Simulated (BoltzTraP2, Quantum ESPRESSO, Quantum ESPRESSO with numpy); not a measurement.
# HfO2 (invented, started as CdI2): deformation potentials from strained cells, part 2 of 2

Aim: how do the band edges of HfO2 (invented, started as CdI2) move and split under small strains? The cell was relaxed beforehand at this level; its volume lies 9.5 % over that of the starting entry.

Quantum ESPRESSO 7.5; DFT PBEsol, scalar-relativistic, plane waves, PseudoDojo norm-conserving pseudopotentials.

So far. Step 2 (Ground state): At this level the gap is 4.88 eV on the k-mesh of the self-consistent run, which can miss the band edges. Step 3 (Effective masses): The refined gap is 4.817 eV, 68 meV under the value on the ground-state mesh, which misses an extremum. Spin–orbit coupling is left out, and with these heavy atoms it can move the edges and change the masses.

## (9) Strained cell: along z, +1 %

Input file bands.in:

```
 &control
  verbosity = 'high'
    calculation='bands',
    prefix='x',
    outdir='./tmp',
    pseudo_dir='./pseudo',
 /
 &system
  nbnd = 18
    ibrav=0,
    nat=3,
    ntyp=2,
    ecutwfc=84.0,
    occupations='fixed',
 /
 &electrons
  diago_full_acc = .true.
  diago_thr_init = 1.0d-9
    conv_thr=1.0d-10,
    mixing_beta=0.7,
    electron_maxstep=100,
 /
 ATOMIC_SPECIES
 Hf    178.4900  Hf.upf
 O      15.9990  O.upf
CELL_PARAMETERS angstrom
     3.206858573    0.000000000    0.000000000
    -1.603429287    2.777220991    0.000000000
     0.000000000    0.000000000    5.108012237
ATOMIC_POSITIONS crystal
 Hf     0.000000000   0.000000000   0.000000000
 O      0.333333333   0.666666667   0.187515995
 O      0.666666667   0.333333333   0.812484005
K_POINTS crystal
 7
   0.500000000  0.500000000  0.000000000 1
   0.000000000  0.500000000  0.000000000 1
   0.500000000  0.000000000  0.000000000 1
   0.333333333  0.333333333  0.000000000 1
  -0.289320185  0.144643583 -0.000017316 1
  -0.144676601 -0.144643583 -0.000017316 1
  -0.144676601  0.289320185  0.000017316 1
```

On the command line:

```bash
> OMP_NUM_THREADS=1 mpirun -n 4 pw.x -nk 4 -in bands.in > bands.out
```

What it wrote:

```text
[banner, memory and clock lines left out]
Program PWSCF v.7.5

     Atomic positions and unit cell read from directory:
     ./tmp/x.save/

     Message from routine setup:
     using ibrav=0 with symmetry is DISCOURAGED, use correct ibrav instead

     G-vector sticks info

     bravais-lattice index     =            0
     lattice parameter (alat)  =       6.0601  a.u.
     unit-cell volume          =     307.0003 (a.u.)^3
     number of atoms/cell      =            3
     number of atomic types    =            2
     number of electrons       =        24.00
[...]
-54.1181 -23.5090 -22.8583 -22.7609 -10.6287  -9.2596   1.3069   3.1029
[...]
16.3641  17.1014

          k = 0.5000 0.2887 0.0000 (  3996 PWs)   bands (ev):

[...]
16.3641  17.1014

          k = 0.3333 0.5774 0.0000 (  3969 PWs)   bands (ev):

[...]
16.0631  19.3909

     [... levels at further points cut ...]
          k =-0.1447 0.2505 0.0000 (  3983 PWs)   bands (ev):

   -54.1395 -23.0480 -22.9691 -22.7044 -10.4845  -9.8179   2.4584   2.6002
     2.7186   3.9952   4.6155   5.7723  11.2887  11.4775  12.4499  14.0931
    15.5450  16.9170

     XML data file, pseudopotentials, collected wavefunctions
```

It took 1.7 s on 4 MPI ranks of Arm Neoverse V2, shared host; peak memory 0.18 GiB.

From the highest filled level of the list; bands 1 to 12 are filled. Levels at the listed points:

```tsv
k1	k2	k3	band 10 (eV)	band 11 (eV)	band 12 (eV)	band 13 (eV)	band 14 (eV)	band 15 (eV)
0.5	0.5	0	-1.475	-1.034	-0.6444	4.83	6.066	7.349
0	0.5	0	-1.475	-1.034	-0.6444	4.83	6.066	7.349
0.5	0	0	-1.475	-1.034	-0.6444	4.83	6.066	7.349
0.3333	0.3333	0	-1.248	-1.248	-0.6329	4.902	6.489	6.489
-0.2893	0.1446	0	-1.777	-1.157	0	5.516	5.705	6.678
-0.1447	-0.1446	0	-1.777	-1.157	0	5.516	5.705	6.678
-0.1447	0.2893	0	-1.777	-1.157	0	5.516	5.705	6.678
```

## (10) Ground state of the strained cell: along z, -1 %

The opposite sign, so that central differences cancel the even orders.

The cell differs from the one that the last finished run ended in (c 5.108 → 5.007 Å).

Input file relax.in:

```
 &control
    calculation='relax',
    prefix='x',
    outdir='./tmp',
    pseudo_dir='./pseudo',
    tprnfor=.true.,
    tstress=.true.,
    forc_conv_thr=2.0d-05,
    etot_conv_thr=1.0d-07,
    nstep=40,
 /
 &system
    ibrav=0,
    nat=3,
    ntyp=2,
    ecutwfc=84.0,
    occupations='fixed',
    nbnd=14,
 /
 &electrons
    conv_thr=1.0d-10,
    mixing_beta=0.7,
    electron_maxstep=100,
 /
 &ions
 /
ATOMIC_SPECIES
 Hf    178.4900  Hf.upf
 O      15.9990  O.upf
CELL_PARAMETERS angstrom
     3.206858573    0.000000000    0.000000000
    -1.603429287    2.777220991    0.000000000
     0.000000000    0.000000000    5.006863479
ATOMIC_POSITIONS crystal
 Hf     0.000000000   0.000000000   0.000000000
 O      0.333333333   0.666666667   0.189379221
 O      0.666666667   0.333333333   0.810620779
K_POINTS automatic
 6 6 4 0 0 0
```

On the command line:

```bash
> OMP_NUM_THREADS=1 mpirun -n 4 pw.x -nk 4 -in relax.in > relax.out
```

What it wrote:

```text
[banner, memory and clock lines left out]
Program PWSCF v.7.5

     Message from routine setup:
     using ibrav=0 with symmetry is DISCOURAGED, use correct ibrav instead

     G-vector sticks info

     bravais-lattice index     =            0
     lattice parameter (alat)  =       6.0601  a.u.
     unit-cell volume          =     300.9211 (a.u.)^3
     number of atoms/cell      =            3
     number of atomic types    =            2
     number of electrons       =        24.00
[...]
bfgs converged in   5 scf cycles and   4 bfgs steps
     (criteria: energy <  1.0E-07 Ry, force <  2.0E-05 Ry/Bohr)

     End of BFGS Geometry Optimization

     Final energy             =    -179.1156708706 Ry

     File ./tmp/x.bfgs deleted, as requested
Begin final coordinates

ATOMIC_POSITIONS (crystal)
[...]
O                0.3333333330        0.6666666670        0.1912739525
O                0.6666666670        0.3333333330        0.8087260475
End final coordinates

     XML data file, charge density, pseudopotentials, collected wavefunctions
[key lines of the parts left out:]
!    total energy              =    -179.11567087 Ry
convergence has been achieved in   4 iterations
```

Wall time 20 s (4 MPI ranks); peak memory 0.18 GiB.

Relaxation path:

```tsv
step	energy less that of the first step (eV)	largest force (eV/Å)
1	0.0000	0.1720
2	-0.0010	0.1077
3	-0.0016	0.0371
4	-0.0016	0.0001
5	-0.0016	0.0000
```

Final coordinates:

```
Hf O
1.0
     3.20686    0.00000    0.00000
    -1.60343    2.77722    0.00000
     0.00000    0.00000    5.00686
Hf O
1 2
Direct
  0.00000 0.00000 0.00000
  0.33333 0.66667 0.19127
  0.66667 0.33333 0.80873
```

The relaxation ends 0.5 meV an atom lower, with a largest force of 3.0e-5 eV/Å.

## (11) Strained cell: along z, -1 %

bands.in: that of step 9 with these lines changed.

```diff
@@ -28,7 +28,7 @@
     -1.603429287    2.777220991    0.000000000
-     0.000000000    0.000000000    5.108012237
+     0.000000000    0.000000000    5.006863479
 ATOMIC_POSITIONS crystal
  Hf     0.000000000   0.000000000   0.000000000
- O      0.333333333   0.666666667   0.187515995
- O      0.666666667   0.333333333   0.812484005
+ O      0.333333333   0.666666667   0.191273952
+ O      0.666666667   0.333333333   0.808726048
 K_POINTS crystal
```

On the command line:

```bash
> OMP_NUM_THREADS=1 mpirun -n 4 pw.x -nk 4 -in bands.in > bands.out
```

What it wrote:

```text
[banner, memory and clock lines left out]
Program PWSCF v.7.5

     Atomic positions and unit cell read from directory:
     ./tmp/x.save/

     Message from routine setup:
     using ibrav=0 with symmetry is DISCOURAGED, use correct ibrav instead

     G-vector sticks info

     bravais-lattice index     =            0
     lattice parameter (alat)  =       6.0601  a.u.
     unit-cell volume          =     300.9211 (a.u.)^3
     number of atoms/cell      =            3
     number of atomic types    =            2
     number of electrons       =        24.00
[...]
-53.8431 -23.2343 -22.5835 -22.4861 -10.3533  -8.9876   1.5889   3.3824
[...]
16.6540  17.3792

          k = 0.5000 0.2887 0.0000 (  3932 PWs)   bands (ev):

[...]
16.6540  17.3792

          k = 0.3333 0.5774 0.0000 (  3921 PWs)   bands (ev):

[...]
16.3320  19.7426

     [... levels at further points cut ...]
          k =-0.1447 0.2505 0.0000 (  3909 PWs)   bands (ev):

   -53.8645 -22.7732 -22.6942 -22.4296 -10.2154  -9.5394   2.7488   2.8719
     2.9844   4.2424   4.8950   6.0548  11.5624  11.7389  12.7235  14.3967
    15.8681  17.2070

     XML data file, pseudopotentials, collected wavefunctions
```

Wall time 1.7 s (4 MPI ranks); peak memory 0.18 GiB.

From the highest filled level of the list; bands 1 to 12 are filled. Levels at the listed points:

```tsv
k1	k2	k3	band 10 (eV)	band 11 (eV)	band 12 (eV)	band 13 (eV)	band 14 (eV)	band 15 (eV)
0.5	0.5	0	-1.499	-1.048	-0.6815	4.801	6.045	7.342
0	0.5	0	-1.499	-1.048	-0.6815	4.801	6.045	7.342
0.5	0	0	-1.499	-1.048	-0.6815	4.801	6.045	7.342
0.3333	0.3333	0	-1.268	-1.268	-0.6275	4.856	6.473	6.473
-0.2893	0.1446	0	-1.812	-1.16	0	5.508	5.684	6.669
-0.1447	-0.1446	0	-1.812	-1.16	0	5.508	5.684	6.669
-0.1447	0.2893	0	-1.812	-1.16	0	5.508	5.684	6.669
```

## (12) Deformation potentials

Levels of different cells share no zero. Differences between bands need none; single edges are taken against the potential at the nuclei and a deep semicore band.

This step: DFT PBEsol, scalar-relativistic, plane waves, PseudoDojo norm-conserving pseudopotentials (Quantum ESPRESSO with numpy post-processing).

Numbers from this step:

| Item | Value |
| --- | --- |
| modulus for uniform scaling (Voigt) | 95 GPa |
| conduction volume potential | 4.357 eV, from the deepest semicore band |
| valence volume potential | 3.877 eV, from the deepest semicore band |
| bulk modulus | 4.3 GPa |
| volume deformation potential of the gap | 0.479 eV, dE_gap/dlnV |

Central differences at +-0.01; hydro per unit volume strain; mean over a degenerate set; potential at the nuclei: smooth potential under a Gaussian of 0.2 Å, mean over atoms; neither reference gives absolute potentials. Deformation, by row:

```tsv
strain	band	point	kx (Å⁻¹)	ky (Å⁻¹)	kz (Å⁻¹)	dE/d(strain), from the electrostatic potential at the nuclei (eV)	the same from the deepest semicore band (eV)	lowest branch less the mean (eV)	highest branch less the mean (eV)
hydro	conduction	M	-0.98	0.566	0	2.081	4.357	-	-
hydro	conduction	K	-1.306	0	0	-3.129	-0.854	-	-
hydro	valence	Γ-K 0.43	-0.567	0	0	1.602	3.877	-	-
zz	conduction	M	-0.98	0.566	0	1.037	1.061	-	-
zz	conduction	K	-1.306	0	0	1.893	1.917	-	-
zz	valence	Γ-K 0.43	-0.567	0	0	-0.403	-0.379	-	-
```

One per cent more volume, by uniform scaling, moves the gap of 4.82 eV by +5 meV.

## (13) Ground state of the strained cell: along x, +1 %

A run of this session that gave no result, listed at the end.

This step: DFT PBEsol, scalar-relativistic, plane waves, PseudoDojo norm-conserving pseudopotentials (Quantum ESPRESSO 7.5).

The cell differs from the one that the last finished run ended in (a 3.207 → 3.239 Å, b 3.207 → 3.215 Å, c 5.007 → 5.057 Å, γ 120.0 → 120.2°).

relax.in: that of step 10 with these lines changed.

```diff
@@ -30,5 +30,5 @@
 CELL_PARAMETERS angstrom
-     3.206858573    0.000000000    0.000000000
-    -1.603429287    2.777220991    0.000000000
-     0.000000000    0.000000000    5.006863479
+     3.238927159    0.000000000    0.000000000
+    -1.619463580    2.777220991    0.000000000
+     0.000000000    0.000000000    5.057437858
 ATOMIC_POSITIONS crystal
```

On the command line:

```bash
> OMP_NUM_THREADS=1 mpirun -n 4 pw.x -nk 4 -in relax.in > relax.out
```

What it wrote:

```text
[banner, memory and clock lines left out]
Program PWSCF v.7.5

     Message from routine setup:
     using ibrav=0 with symmetry is DISCOURAGED, use correct ibrav instead

     G-vector sticks info

     bravais-lattice index     =            0
     lattice parameter (alat)  =       6.1207  a.u.
     unit-cell volume          =     307.0003 (a.u.)^3
     number of atoms/cell      =            3
     number of atomic types    =            2
     number of electrons       =        24.00
     number of Kohn-Sham states=           14
     kinetic-energy cutoff     =      84.0000  Ry
     charge density cutoff     =     336.0000  Ry
     scf convergence threshold =      1.0E-10
     mixing beta               =       0.7000
     number of iterations used =            8  plain     mixing
     energy convergence thresh.=      1.0E-07
     force convergence thresh. =      2.0E-05
     Exchange-correlation= PBESOL
                           (   1   4  10   8   0   0   0)
     nstep                     =           40

     celldm(1)=   6.120685  celldm(2)=   0.000000  celldm(3)=   0.000000
     celldm(4)=   0.000000  celldm(5)=   0.000000  celldm(6)=   0.000000

     crystal axes: (cart. coord. in units of alat)
               a(1) = (   1.000000   0.000000   0.000000 )
               a(2) = (  -0.500000   0.857451   0.000000 )
               a(3) = (   0.000000   0.000000   1.561455 )

     reciprocal axes: (cart. coord. in units 2 pi/alat)
               b(1) = (  1.000000  0.583124 -0.000000 )
               b(2) = (  0.000000  1.166248  0.000000 )
               b(3) = (  0.000000 -0.000000  0.640428 )

     PseudoPot. # 1 for Hf read from file:
     ./pseudo/Hf.upf
     Pseudo is Norm-conserving + core correction, Zval = 12.0
     Using radial grid of 1656 points,  8 beta functions with:
                l(1) =   0
                l(2) =   0
                l(3) =   1
[...]
PseudoPot. # 2 for O  read from file:
     ./pseudo/O.upf
     Pseudo is Norm-conserving + core correction, Zval =  6.0
     Using radial grid of  936 points,  5 beta functions with:
[...]
l(4) =   1
                l(5) =   2

     atomic species   valence    mass     pseudopotential
     Hf               12.00   178.49000     Hf( 1.00)
     O                 6.00    15.99900     O ( 1.00)

      4 Sym. Ops., with inversion, found

   Cartesian axes

     site n.     atom                  positions (alat units)
         1        Hf     tau(   1) = (   0.0000000   0.0000000   0.0000000  )
         2        O      tau(   2) = (  -0.0000000   0.5716339   0.2957071  )
         3        O      tau(   3) = (   0.5000000   0.2858170   1.2657476  )

     number of k points=    47
                       cart. coord. in units 2pi/alat
[...]
ethr =  1.00E-13,  avg # of iterations =  1.0

     End of self-consistent calculation

[...]
k = 0.0000-0.5831 0.0000 (  3976 PWs)   bands (ev):

[...]
k = 0.0000-0.5831 0.1601 (  3986 PWs)   bands (ev):

[...]
k = 0.0000-0.5831-0.3202 (  3984 PWs)   bands (ev):

[...]
k = 0.3333 0.0000 0.0000 (  3993 PWs)   bands (ev):

[...]
k = 0.3333 0.0000 0.1601 (  3983 PWs)   bands (ev):

[...]
k =-0.5000-0.2916-0.3202 (  4000 PWs)   bands (ev):

[...]
k =-0.5000-0.0972 0.0000 (  3990 PWs)   bands (ev):

[...]
k =-0.5000-0.0972 0.1601 (  3997 PWs)   bands (ev):

[...]
k =-0.5000-0.0972-0.3202 (  3998 PWs)   bands (ev):

[...]
k = 0.0000 0.1944-0.1601 (  3983 PWs)   bands (ev):

[...]
k = 0.0000 0.3887-0.1601 (  3976 PWs)   bands (ev):

[...]
k =-0.3333 0.1944-0.1601 (  3993 PWs)   bands (ev):

[...]
k =-0.3333 0.3887-0.1601 (  4001 PWs)   bands (ev):

   -54.1342 -23.3692 -22.9036 -22.8610 -10.2619  -9.5346   1.9068   2.8987
[...]
k = 0.5000-0.0972-0.1601 (  3997 PWs)   bands (ev):

   -54.1347 -23.3570 -22.9065 -22.8664 -10.2452  -9.5519   1.9203   2.9371
[...]
highest occupied, lowest unoccupied level (ev):     5.8050   10.6191

!    total energy              =    -179.11542472 Ry
     estimated scf accuracy    <          1.2E-13 Ry

     The total energy is the sum of the following terms:
     one-electron contribution =     -91.53056188 Ry
     hartree contribution      =      55.39267244 Ry
     xc contribution           =     -44.90427774 Ry
     ewald contribution        =     -98.07325754 Ry

     convergence has been achieved in   4 iterations

     Forces acting on atoms (cartesian axes, Ry/au):

[...]
atom    2 type  2   force =     0.00000000    0.00003045    0.00001321
     atom    3 type  2   force =     0.00000000   -0.00003045   -0.00001321

     Total force =     0.000047     Total SCF correction =     0.000000

     Computing stress (Cartesian axis) and pressure

          total   stress  (Ry/bohr**3)                   (kbar)     P=      -11.15
[...]
-0.00000000  -0.00002594   0.00000177           -0.00       -3.82        0.26
   0.00000000   0.00000177   0.00000192            0.00        0.26        0.28

     Message from routine bfgs:
     history already reset at previous step: exiting
     Energy error            =      4.3E-09 Ry
     Gradient error          =      3.0E-05 Ry/Bohr

     bfgs failed after   6 scf cycles and   5 bfgs steps, convergence not achieved
     (criteria: energy <  1.0E-07 Ry, force <  2.0E-05 Ry/Bohr)

     End of BFGS Geometry Optimization

     Final energy             =    -179.1154247216 Ry

     File ./tmp/x.bfgs deleted, as requested
Begin final coordinates

ATOMIC_POSITIONS (crystal)
[...]
O                0.3338061781        0.6676123572        0.1878846304
O                0.6661938219        0.3323876428        0.8121153696
End final coordinates

     XML data file, charge density, pseudopotentials, collected wavefunctions
```

It took 41 s on 4 MPI ranks; peak memory 0.18 GiB.

The run stopped before the relaxation met all its tests.

## (14) Outcome

| Property | Result |
| --- | --- |
| modulus for uniform scaling (Voigt) | 95 GPa |
| conduction volume potential | 4.357 eV, from the deepest semicore band |
| valence volume potential | 3.877 eV, from the deepest semicore band |
| bulk modulus | 4.3 GPa |
| volume deformation potential of the gap | 0.479 eV, dE_gap/dlnV |

What this shows: The gap changes by 0.48 eV per unit of uniform volume strain; no pressure coefficient is given, since the simple scheme used here fails for monoclinic and triclinic cells, for very soft cells and where levels near the edge can cross. Uniform shrinking of the cell narrows the gap. Differences between bands need no reference. Shifts of a single edge depend on the reference, and neither one used here is absolute. The order of the valleys is fragile: by their volume potentials in PBEsol the K valley drops below the M valley at a volume change of about +1.2 %. Spin–orbit coupling is left out, which can shift and split bands of the heavier elements. The structure was built on a prototype and is not known to exist; its stability against other structures was not tested.

[Launcher and loader lines and one remark on files are left out of these logs.]

[Logs are printed without paths, hosts, clocks, repeated set-up lines and the standing remarks that a program may print on its own settings, such as how far it seeks lower states.]

[Hosts, paths, dates, database ids (printed as entryN), source tags and the programs' standing remarks are cut or masked in the printed files.]
